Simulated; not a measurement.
Records of electronic-structure calculations.

EuGd: relaxing a made-up structure. The structure is cubic, space group Pm-3m (No. 221). The conventional cell has a = 4.057 Å, b = 4.057 Å, c = 4.057 Å, α = 90.00°, β = 90.00°, γ = 90.00°. Gd has 8 Eu at 3.51 Å nearest. Eu has 8 Gd at 3.51 Å nearest. Farther neighbours are not listed. The calculation used DFT, PBEsol, plane-wave PAW, default files, scalar-relativistic, ferromagnetic start, cell and ions relaxed at zero pressure, with cutoff 420 eV, 7×7×7 k-mesh, Fermi-Dirac occupations, smearing width 0.05 eV, collinear spin, starting moments 7 7 μB. The space group, relaxed is Pm-3m. The conventional cell is a = 4.057, b = 4.057, c = 4.057 Å; α = 90.0°, β = 90.0°, γ = 90.0° and the volume per atom is 33.40 Å³ (guess 36.23). The total moment is 14.57 μB in the cell of 2 atoms. It took 1 run, 7.8 s in all on 4 threads of AMD EPYC 9R14 (Zen 4), shared host (the runs of this entry). EuGd relaxes to Pm-3m with a = 4.057, b = 4.057 and c = 4.057 Å. The guessed volume was 8 % too large. The run is spin-polarised, with a total moment of 14.57 μB a cell (absolute 14.57). The f shell may be open and has no Hubbard U, so its place in energy and the volume are uncertain. Spin-orbit coupling is left out, which can matter for elements this heavy.

```xyz
2
Lattice="4.0575 0.0000 0.0000 0.0000 4.0575 0.0000 0.0000 0.0000 4.0575" Properties=species:S:1:pos:R:3 pbc="T T T"
Gd    0.0000    0.0000    0.0000
Eu    2.0287    2.0287    2.0287
```

[Logs are printed without paths, hosts, clocks, repeated set-up lines and the standing remarks that a program may print on its own settings, such as how far it seeks lower states.]

[Hosts, paths, dates, database ids (printed as entryN), source tags and the programs' standing remarks are cut or masked in the printed files.]
